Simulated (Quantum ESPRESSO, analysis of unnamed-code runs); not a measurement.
Entries from a set of simulations; values are calculated unless marked as measured.

Vibrations at H_i in SiC (F-43m) from displaced atoms (Quantum ESPRESSO). The cell holds 55 atoms: 27 Si, 27 C and 1 H. Cell: a = 9.288 Å, b = 9.288 Å, c = 9.288 Å, α = 60.0°, β = 60.0°, γ = 60.0°. It derives from SiC. Nearest the centre at fractional (0.375, 0.375, 0.542): C28 at 0.90 Å, Si29 at 1.06 Å, H55 at 1.23 Å, C12 at 2.38 Å, C30 at 2.40 Å, Si45 at 2.42 Å, C24 at 2.43 Å, Si27 at 2.46 Å. The cell carries charge +1. The calculation used Quantum ESPRESSO plane-wave DFT, PBE, GBRV 1.5 PBE potentials; relaxation of all atoms of a defect supercell at fixed charge in a uniform background (and 2 further levels or steps) in Quantum ESPRESSO 7.5 and analysis of the unnamed code runs 0.2.0, with cutoff 612.256 eV, 116 bands, valence C: 4.0, Si: 4.0, H: 1.0 e, potential kinds C: us, Si: us, H: us in one of its runs. The atoms displaced is 4. The highest modes are 2981, 864, 687, 617 cm⁻¹. The highest mode lies on are H55, share 0.93. It took 25 runs, 45 min in all on 4 MPI ranks of Intel Xeon Platinum 8259CL at 2.50GHz (Skylake/Cascade Lake), shared host (the runs of this entry). The highest mode lies at 2981 cm⁻¹, with a share of 0.93 on H55. In the relaxed cell the nearest neighbours of H55 are C28 at 1.10 Å, Si33 at 1.87 Å and Si29 at 1.98 Å. The cell carries charge +1 in a uniform background. The program's warnings: negative rho. Limits: harmonic modes at zero temperature, one cell at the zone centre, and PBE's own bond lengths, which move frequencies by a few per cent; hydrogen in a bridge or a short hydrogen bond is strongly anharmonic, and modes on the outer displaced atoms depend on the cut.

[Hosts, paths, dates, database ids (printed as entryN), source tags and the programs' standing remarks are cut or masked in the printed files.]
